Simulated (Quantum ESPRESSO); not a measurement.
# ZrO2 (001), fluorite: the electronic dielectric constant against in-plane strain

How does ε∞, from linear response (ph.x, fixed occupations, ions clamped), follow the in-plane strain? The symmetry of the cell is held, so distortions that would lower it, which this phase may prefer, aren't tested.

Calculated with Quantum ESPRESSO 7.5, PBEsol, GBRV 1.5 ultrasoft potentials, cutoff 680 eV, Fermi–Dirac smearing 0.02 eV, k-mesh 8×8×6, no spin polarisation, no spin-orbit coupling.

```
in-plane strain (%)  V (Å³/atom)   ε_xx   ε_yy   ε_zz   mean  gap (eV)
                 −3       10.310  5.721  5.721  6.032  5.824     2.986
                 −2       10.476  5.752  5.752  5.957  5.821     3.130
                 −1       10.646  5.792  5.792  5.894  5.826     3.246
                  0       10.819  5.839  5.839  5.842  5.840     3.335
                  2       11.174  5.953  5.953  5.772  5.893     2.922
                  3       11.357  6.020  6.020  5.753  5.931     2.723
```

**Question.** Give the mean ε∞ and the long-wavelength refractive index at x = 1, a row left out above (x is the first column).

Least squares with ε = e0 + e1 x + e2 x² gives e0 = 5.8400, e1 = 0.017896 and e2 = 0.004175. At x = 1 this is 5.862, so n = √ε = 2.421 as an average over directions. The run itself gives 5.862, so the estimate misses by 0.000, a rounding's worth.

Along the table the mean ε∞ doesn't follow the smallest gap simply. Semilocal functionals tend to give ε∞ too large, the k-mesh wasn't converged for it (a zone-centred mesh of this size overestimates it where the gap is small), and polar lattice vibrations add to the static constant, which isn't calculated here.

Wall times in the study that this comes from, which may hold more runs than are used here (Quantum ESPRESSO's pw.x, PBEsol, ZrO2, cutoff 680.3 eV), all on 8 MPI ranks of Arm Neoverse V1, shared host:

| run | atoms | k-mesh | runs | wall time |
| --- | --- | --- | --- | --- |
| cell relaxation | 3 | 9×9×9 | 1 | 6.6 s |
| cell relaxation, bands at fixed density and linear response | 6 | 8×8×6 | 7 | 2.8 to 3.4 min each |

[Logs are printed without paths, hosts, clocks, repeated set-up lines and the standing remarks that a program may print on its own settings, such as how far it seeks lower states.]
